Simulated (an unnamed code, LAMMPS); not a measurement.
# Site preference of As in place of Si in glassy 72SiO2-17Al2O3-6BaO-6ZnO (mol %) (116 atoms), part 2 of 3

At which site of glassy 72SiO2-17Al2O3-6BaO-6ZnO (mol %) (116 atoms) does As in place of Si cost least, and what about the site decides it?

unnamed code; Kohn-Sham DFT, PBE, PAW (set soft_2), plane waves.

The cell: 26 Si, 12 Al, 2 Ba, 2 Zn and 74 O. The quench rate of 50 K/ps far exceeds what a furnace or splat quench reaches. The starting topology of bonds comes from the classical model. Sampling is at Γ alone, for a cell whose shortest periodic width is 12 Å. The levels lack spin–orbit coupling.

So far. Step 2 (Single point at the start): The r.m.s. force at the start is 1.3 eV/Å. Step 3 (Relaxation): The relaxation converged after 22 steps, 9.52 eV below its start, with a largest force component of 0.047 eV/Å.

### 4. Single point at the relaxed geometry

The electronic structure is read at the final geometry, in a run of its own.

The input, input.yaml:

```yaml
crystal:
  lattice:
    - [11.9845, 0.0, 0.0]
    - [0.0, 11.9845, 0.0]
    - [0.0, 0.0, 11.9845]
  atoms:
    - { symbol: Si, position: [0.00556, 0.92091, 0.45361] }
    - { symbol: Si, position: [0.85993, 0.70098, 0.834] }
    - { symbol: Si, position: [0.98869, 0.71412, 0.61285] }
    - { symbol: Si, position: [0.44888, 0.07096, 0.23915] }
    - { symbol: Si, position: [0.4805, 0.22215, 0.85516] }
    - { symbol: Si, position: [0.68484, 0.11544, 0.15189] }
    [... 104 atom lines left out ...]
    - { symbol: O, position: [0.03891, 0.00893, 0.54702] }
    - { symbol: O, position: [0.32511, 0.87871, 0.96112] }
    - { symbol: O, position: [0.46773, 0.45864, 0.11217] }
    - { symbol: O, position: [0.73214, 0.37215, 0.42936] }
    - { symbol: O, position: [0.32311, 0.6441, 0.64711] }
    - { symbol: O, position: [0.54241, 0.80623, 0.91301] }
kpoints:
  mp_grid: { grid: [1, 1, 1] }
hamiltonian:
  xc: pbe
scf:
  occupations: { method: fixed }
output:
  forces: true
  stress: true
  populations: true
  dos:
    method: { smearing: { sigma: 0.08 } }
    de: 0.1
    projected: { site_lists: { Al: [Al], Ba: [Ba], O: [O], Si: [Si], Zn: [Zn] } }
  eigenvalues: true
  write_density: true
  write_potential: true
  volumetric_format: npy
```

The run is started by

```
$ dft run input.yaml --threads 4 --pin off --max-ram 8192MiB --backend cpu --events-out ev --progress --plain --runs-dir out
```

Numbers of over 12 decimals in the logs are rounded to 6 here.

Log:

```text
[...]
Crystal: 116 atoms, lattice volume = 1721.313 Å³
Basis set: ecut = 420 eV, 33641 PW (Γ), exchange–correlation on 162×162×162 points (8 copies of the dense FFT grid, shifted against one another)
Bands: 430, of which v1, the nominal top of the filled ones, is band 314 counted from 1 (313 counted from 0)
Symmetry: 1 space group operations
[...]
k-points: 1
[...]
SCF iter   1: F=—  HF=-83639.192015 eV  |F-HF|=—  |Δ(HF+E_count)|=         —  Δρ=1.89e-3  dr2=8.19e-2  ethr=1.77e-3  ⟨swp⟩=4.0  Hψ=1685  notcnv=0  defer=114
[...]
SCF iter   9: F=-83639.205126 eV  HF=-83639.205126 eV  |F-HF|=3.22e-8  |Δ(HF+E_count)|=   4.89e-8  Δρ=2.19e-6  dr2=7.81e-8  ethr=1.59e-11  ⟨swp⟩=23.0  Hψ=4665  notcnv=0
SCF 1 converged in 9 iterations: F = -83639.205126 eV  dr2 = 7.81e-8
[...]
WARN: The input density's exchange-correlation potential varies sharply where the density is thin. Do not read a vacuum level from v_tot or v_xc, or from such a field of the output density. On a cell that repeats whose density bears no net charge and no dipole along the vacuum's axis use v_es (v_loc + v_h of the components); [...]
SCF converged after 9 iterations
Free energy (F): -83639.205126 eV
[...]
Internal energy: -83639.205126 eV  (E = F + TS)
E sigma→0 (E₀):  -83639.205126 eV
Fermi energy:    2.895522 eV
[...]
--- Forces (eV/Å), atoms counted from 1 ---
  atom   1  Si     0.00373031     0.00794554     0.00086628
  atom   2  Si    -0.01951556    -0.00116874    -0.01273566
  atom   3  Si     0.00481647     0.00191711    -0.00259727
  atom   4  Si     0.00101042    -0.00099894     0.00742672
  atom   5  Si    -0.01103083    -0.00207517     0.00763790
  atom   6  Si    -0.01265464    -0.00244153    -0.00258477
  atom   7  Si    -0.00030879    -0.00731338     0.00379171
  atom   8  Si     0.00512010    -0.01213570    -0.02747637
  atom   9  Si     0.00196895    -0.00985131     0.01458788
  atom  10  Si    -0.00532270    -0.01232104    -0.01826129
  atom  11  Si     0.00853585     0.00925922    -0.01182997
  atom  12  Si    -0.00541885    -0.00432869     0.03448627
  atom  13  Si     0.00095697    -0.00403036     0.00077782
  atom  14  Si     0.01584623    -0.01666905    -0.00976449
[...]
atom 115  O      0.00428978    -0.00098654     0.00461798
  atom 116  O     -0.00442297    -0.00526263    -0.02808757
  max |Σ_I F_I| component: 4.42e-5 eV/Å
--- Stress (GPa, compression-positive) ---
       -1.302613       0.101958      -0.223424
        0.101958       0.322325       0.275027
       -0.223422       0.275026      -3.774331
  P = ⅓ Tr σ = -1.5849 GPa (-15.849 kbar)
--- Band table (eV) ---
[...]
--- Löwdin populations: 116 sites ---
  site symbol       q [e]
     0     Si      2.2568
     1     Si      2.2305
     2     Si      2.1994
[...]
115      O      6.8547
  spilling = 0.012099 (of n_electrons = 628.000000)
```

Wall time 11 s (4 threads of AMD EPYC 9R45, shared host); peak memory 2.5 GiB; 40 s of CPU time.

The program notes that the exchange-correlation potential is rough where the density is thin.

The run gave:

```yaml
free_energy: -83639.2051 eV
free_energy_per_atom: -721.0276 eV/atom
scf_cycles: 9
pressure: -1.585 GPa
r_m_s_force_component: 0.01105 eV/Å
longest_force: 0.04723 eV/Å
fermi_energy: 2.896 eV
spacing_of_highest_filled_and_lowest_empty_level: 3.494 eV
spilling_of_the_projection: 0.0121
```

### 5. As on a site of Si, site Si14

The site has 4 bonded neighbours (O4) at 1.64 Å on average, by cutoffs that count no bonds between two metal atoms or like ions. The change is made in the relaxed cell and the atoms are relaxed again, with spin allowed.

The input, input.yaml:

```yaml
crystal:
  lattice:
    - [11.9845, 0.0, 0.0]
    - [0.0, 11.9845, 0.0]
    - [0.0, 0.0, 11.9845]
  atoms:
    [... atom lines 1 to 10 left out ...]
    - { symbol: Si, position: [0.82948, 0.23088, 0.72737] }
    - { symbol: Si, position: [0.6316, 0.82377, 0.81245] }
    - { symbol: Si, position: [0.21101, 0.797, 0.38017] }
    - { symbol: As, position: [0.96632, 0.49686, 0.47281], spin: 0.6 }
    - { symbol: Si, position: [0.41868, 0.40914, 0.4803] }
    - { symbol: Si, position: [0.0294, 0.23191, 0.24064] }
    - { symbol: Si, position: [0.29916, 0.27129, 0.27969] }
    [... atom lines 18 to 116 left out ...]
magnetization:
  spin_polarized: true
kpoints:
  mp_grid: { grid: [1, 1, 1] }
hamiltonian:
  xc: pbe
scf:
  occupations: { method: fermi_dirac, width: 0.025 }
  lower_state_search: "off"
output:
  forces: true
  eigenvalues: true
relax:
  f_tol: 0.05
  max_steps: 90
```

Log:

```text
[...]
Crystal: 116 atoms, lattice volume = 1721.313 Å³
Basis set: ecut = 420 eV, 33641 PW (Γ), exchange–correlation on 162×162×162 points (8 copies of the dense FFT grid, shifted against one another)
Bands: 437, of which v1, the nominal top of the filled ones, is band 320 counted from 1 (319 counted from 0)
Symmetry: 1 space group operations
[...]
k-points: 1
[...]
Starting moments: Σ|m| = 3 μB on 5 of 116 sites
[...]
SCF iter   1: F=—  HF=-87917.095455 eV  |F-HF|=—  |Δ(HF+E_count)|=         —  Δρ=5.67e-2 (↑5.42e-2 ↓5.67e-2)  dr2=2.18e2  dr2_m=1.43e0  M=0.860 μB ∫|m|=1.085 μB  β_m=0.30  ethr=3.10e-3  ⟨swp⟩=9.0  Hψ=5004  notcnv=0  defer=147
[...]
spin=Collinear: Resta preconditioning applied to the charge; magnetization (m = ρ↑ − ρ↓) channel mixes plain (no charge-response kernel on spin).
SCF iter   2: F=—  HF=-87866.583103 eV  |F-HF|=—  |Δ(HF+E_count)|=    5.05e1  Δρ=2.77e-2 (↑2.56e-2 ↓2.77e-2)  dr2=5.67e1  dr2_m=7.70e-1  M=0.663 μB ∫|m|=0.802 μB  β_m=0.30  ethr=3.10e-3  ⟨swp⟩=3.0  Hψ=1669  notcnv=0  defer=211
SCF iter   3: F=—  HF=-87853.115196 eV  |F-HF|=—  |Δ(HF+E_count)|=    1.35e1  Δρ=1.54e-2 (↑1.46e-2 ↓1.54e-2)  dr2=1.04e1  dr2_m=3.55e-1  M=0.860 μB ∫|m|=0.927 μB  β_m=0.30  ethr=3.10e-3  ⟨swp⟩=6.5  Hψ=2364  notcnv=0  defer=214
[...]
SCF iter   7: F=—  HF=-87851.284609 eV  |F-HF|=—  |Δ(HF+E_count)|=   3.67e-2  Δρ=1.47e-3 (↑1.47e-3 ↓1.45e-3)  dr2=7.13e-3  dr2_m=3.19e-2  M=0.663 μB ∫|m|=0.705 μB  β_m=0.30  ethr=1.15e-5  ⟨swp⟩=3.0  Hψ=1292  notcnv=0  defer=226
[...]
spin-set hold released at iteration 7 (site moments contracting): the magnetisation degrees of freedom join the quasi-Newton model from the next iteration; the mixer history was flushed
SCF iter   8: F=—  HF=-87851.296238 eV  |F-HF|=—  |Δ(HF+E_count)|=   1.16e-2  Δρ=1.10e-3 (↑1.10e-3 ↓1.09e-3)  dr2=4.14e-3  dr2_m=1.80e-2  M=0.640 μB ∫|m|=0.679 μB  β_m=0.65  ethr=1.12e-6  ⟨swp⟩=2.0  Hψ=1435  notcnv=0  defer=226
SCF iter   9: F=—  HF=-87851.309712 eV  |F-HF|=—  |Δ(HF+E_count)|=   1.35e-2  Δρ=1.95e-4 (↑1.95e-4 ↓1.92e-4)  dr2=1.13e-3  dr2_m=2.58e-4  M=0.549 μB ∫|m|=0.583 μB  β_m=0.60  ethr=6.48e-7  ⟨swp⟩=3.0  Hψ=1771  notcnv=0  defer=226
[...]
SCF iter  15: F=-87851.310132 eV  HF=-87851.310132 eV  |F-HF|=5.72e-8  |Δ(HF+E_count)|=   2.51e-5  Δρ=1.25e-5 (↑1.07e-5 ↓1.25e-5)  dr2=3.20e-6  dr2_m=1.44e-6  M=0.380 μB ∫|m|=0.402 μB  β_m=0.95  ethr=1.01e-9  ⟨swp⟩=4.0  Hψ=3806  notcnv=0
SCF iter  16: F=-87851.310140 eV  HF=-87851.310143 eV  |F-HF|=3.65e-6  |Δ(HF+E_count)|=   1.10e-5  Δρ=1.07e-5 (↑1.07e-5 ↓8.39e-6)  dr2=4.31e-6  dr2_m=2.02e-7  M=0.345 μB ∫|m|=0.364 μB  ethr=5.01e-10  ⟨swp⟩=4.0  Hψ=3720  notcnv=0
SCF 1 converged in 16 iterations: F = -87851.310140 eV  dr2 = 4.31e-6
[...]
relax step   1: F+E_penalty+E_count = -87851.31013967 eV  Δ(F+E_penalty+E_count) = +0.000e0 eV  max|allowed force component| = 2.893e0 eV/Å  Δτ_max = 0.0000 Å  (16 SCF iters, dr2 threshold 6.25e-5 eV, accepted)
[... from here on, the SCF cycles and remarks between the steps are left out ...]
relax step   2: F+E_penalty+E_count = -87852.03235088 eV  Δ(F+E_penalty+E_count) = -7.222e-1 eV  max|allowed force component| = 1.979e0 eV/Å  Δτ_max = 0.0881 Å  (11 SCF iters, dr2 threshold 1.00e-4 eV, accepted)
relax step   3: F+E_penalty+E_count = -87852.63525458 eV  Δ(F+E_penalty+E_count) = -6.029e-1 eV  max|allowed force component| = 1.102e0 eV/Å  Δτ_max = 0.1919 Å  (7 SCF iters, dr2 threshold 1.00e-4 eV, accepted)
relax step   4: F+E_penalty+E_count = -87853.02064251 eV  Δ(F+E_penalty+E_count) = -3.854e-1 eV  max|allowed force component| = 7.375e-1 eV/Å  Δτ_max = 0.2000 Å  (7 SCF iters, dr2 threshold 1.00e-4 eV, accepted)
relax step   5: F+E_penalty+E_count = -87853.19687309 eV  Δ(F+E_penalty+E_count) = -1.762e-1 eV  max|allowed force component| = 8.074e-1 eV/Å  Δτ_max = 0.1170 Å  (7 SCF iters, dr2 threshold 1.00e-4 eV, accepted)
relax step   6: F+E_penalty+E_count = -87853.44868989 eV  Δ(F+E_penalty+E_count) = -2.518e-1 eV  max|allowed force component| = 5.728e-1 eV/Å  Δτ_max = 0.2000 Å  (7 SCF iters, dr2 threshold 1.00e-4 eV, accepted)
relax step   7: F+E_penalty+E_count = -87853.53209150 eV  Δ(F+E_penalty+E_count) = -8.340e-2 eV  max|allowed force component| = 3.463e-1 eV/Å  Δτ_max = 0.1196 Å  (6 SCF iters, dr2 threshold 1.00e-4 eV, accepted)
relax step   8: F+E_penalty+E_count = -87853.61483294 eV  Δ(F+E_penalty+E_count) = -8.274e-2 eV  max|allowed force component| = 3.914e-1 eV/Å  Δτ_max = 0.2000 Å  (7 SCF iters, dr2 threshold 4.38e-5 eV, accepted)
relax step   9: F+E_penalty+E_count = -87853.65545812 eV  Δ(F+E_penalty+E_count) = -4.063e-2 eV  max|allowed force component| = 3.639e-1 eV/Å  Δτ_max = 0.0651 Å  (6 SCF iters, dr2 threshold 5.60e-5 eV, accepted)
relax step  10: F+E_penalty+E_count = -87853.68159463 eV  Δ(F+E_penalty+E_count) = -2.614e-2 eV  max|allowed force component| = 1.428e-1 eV/Å  Δτ_max = 0.0546 Å  (5 SCF iters, dr2 threshold 1.00e-4 eV, accepted)
relax step  11: F+E_penalty+E_count = -87853.68838781 eV  Δ(F+E_penalty+E_count) = -6.793e-3 eV  max|allowed force component| = 1.087e-1 eV/Å  Δτ_max = 0.0450 Å  (7 SCF iters, dr2 threshold 3.14e-6 eV, accepted)
relax step  12: F+E_penalty+E_count = -87853.69429307 eV  Δ(F+E_penalty+E_count) = -5.905e-3 eV  max|allowed force component| = 5.735e-2 eV/Å  Δτ_max = 0.0264 Å  (9 SCF iters, accepted)
relax step  13: F+E_penalty+E_count = -87853.69744686 eV  Δ(F+E_penalty+E_count) = -3.154e-3 eV  max|allowed force component| = 4.647e-2 eV/Å  Δτ_max = 0.0163 Å  (8 SCF iters, accepted)
SCF converged after 8 iterations
Magnetization: 1.0000 μB (320.0000 up, 319.0000 down)
Absolute magnetization: 1.0810 μB (∫|ρ↑−ρ↓|, with the PAW one-centre terms)
[...]
Per-site moments (μB) at R_I (Å): [(-1.0664375579347575e-5, 0.653496), (-9.643616431277993e-6, 0.671384), (-0.000319989, 0.671979), (4.285924022383009e-6, 0.660977), (3.375684965915745e-6, 0.670531), [...]
Free energy (F): -87853.697447 eV
[...]
Internal energy: -87853.697447 eV  (E = F + TS)
E sigma→0 (E₀):  -87853.697447 eV
Entropy (-TS):   -0.000000 eV (-0.000 meV/atom)
Fermi energy:    4.031860 eV
[...]
Σ components = -87853.697447   (vs F -87853.697447, Δ=0.00e0)
--- Forces (eV/Å), atoms counted from 1 ---
  atom   1  Si    -0.00512695    -0.02964925     0.00095622
  atom   2  Si    -0.01682112     0.01440800    -0.00902342
  atom   3  Si     0.02094795    -0.04647153    -0.03842121
  atom   4  Si     0.00652517    -0.00041752    -0.00632968
[...]
atom 116  O      0.00461391    -0.00880865     0.01032142
  max |Σ_I F_I| component: 1.13e-4 eV/Å
--- Band table (eV) ---
[...]
--- Relaxed structure (13 steps of the walk, 13 accepted, 0 SCFs on fresh bases) ---
  F+E_penalty+E_count = -87853.69744686 eV   max|allowed force component| = 4.647e-2 eV/Å
  atoms:
    - { symbol: Si, position: [0.00265206, 0.923600, 0.457490] }
    - { symbol: Si, position: [0.860955, 0.704179, 0.846148] }
    - { symbol: Si, position: [0.973105, 0.719438, 0.622907] }
    - { symbol: Si, position: [0.447845, 0.066484, 0.234728] }
[...]
- { symbol: O, position: [0.539639, 0.812386, 0.909199] }
```

Elapsed: 3.3 min, on 4 threads; peak memory 4.2 GiB.

The relaxation converged after 13 steps, 2.39 eV below its start, with a largest force component of 0.046 eV/Å.

Local excerpt of 14 atoms (numbers count through the whole input) about the As atom, after relaxation; x, y, z are measured from there.

| atom | x | y | z | distance (Å) | bonds | moment (μB) |
| --- | --- | --- | --- | --- | --- | --- |
| As14 | 0.00 | 0.00 | 0.00 | 0.00 | 4 | 0.10 |
| O77 | -1.17 | 0.36 | -1.28 | 1.77 | 2 | 0.02 |
| O65 | -0.39 | -1.63 | 0.57 | 1.77 | 2 | 0.05 |
| O68 | -0.87 | 1.08 | 1.26 | 1.87 | 2 | 0.19 |
| O86 | 1.49 | -0.54 | -1.19 | 1.98 | 3 | 0.24 |
| Zn41 | 1.53 | -2.30 | -0.40 | 2.79 | 2 | 0.00 |
| Si3 | -0.06 | 2.45 | 1.66 | 2.96 | 4 | 0.00 |
| Si23 | -2.59 | -0.33 | -1.68 | 3.10 | 4 | 0.00 |
| O71 | 1.89 | 2.02 | -1.63 | 3.21 | 2 | 0.00 |
| O91 | 1.49 | 2.07 | 1.96 | 3.22 | 2 | 0.00 |
| Al28 | 1.75 | 0.60 | -2.65 | 3.24 | 4 | 0.00 |
| Al38 | -1.51 | -2.91 | -0.30 | 3.29 | 5 | 0.00 |
| O107 | -0.21 | -2.95 | -1.58 | 3.35 | 2 | 0.00 |
| O114 | -2.86 | -1.63 | -0.64 | 3.35 | 3 | 0.00 |

The column of bonds counts only the pairs O-Si within 2.12 Å, O-Al within 2.43 Å, O-Ba within 3.43 Å, O-Zn within 2.20 Å, O-As within 2.26 Å; other neighbours, such as metal atoms beside each other in a compound, aren't counted, and periodic images can show an atom twice.

The largest move is 0.80 Å, by O68.

### 6. As on a site of Si, site Si11

The site has 4 bonded neighbours (O4) at 1.65 Å on average. 

Input and log are left out; they have the form of those shown for this kind of step.

Run time: 3.5 min. Hardware: 4 threads of AMD EPYC 9R45, shared host; peak memory 4.2 GiB; 14 min of CPU time.

The relaxation converged after 14 steps, 2.38 eV below its start, with a largest force component of 0.045 eV/Å.

### 7. As on a site of Si, site Si10

The site has 4 bonded neighbours (O4) at 1.63 Å on average. 

Input and log are left out; they have the form of those shown for this kind of step.

Elapsed: 4.8 min, on 4 threads of AMD EPYC 9R45, shared host; peak memory 4.2 GiB.

The relaxation converged after 19 steps, 2.36 eV below its start, with a largest force component of 0.043 eV/Å.

(Continued in part 3 of 3.)

[Logs are printed without paths, hosts, clocks, repeated set-up lines and the standing remarks that a program may print on its own settings, such as how far it seeks lower states.]

[Hosts, paths, dates, database ids (printed as entryN), source tags and the programs' standing remarks are cut or masked in the printed files.]
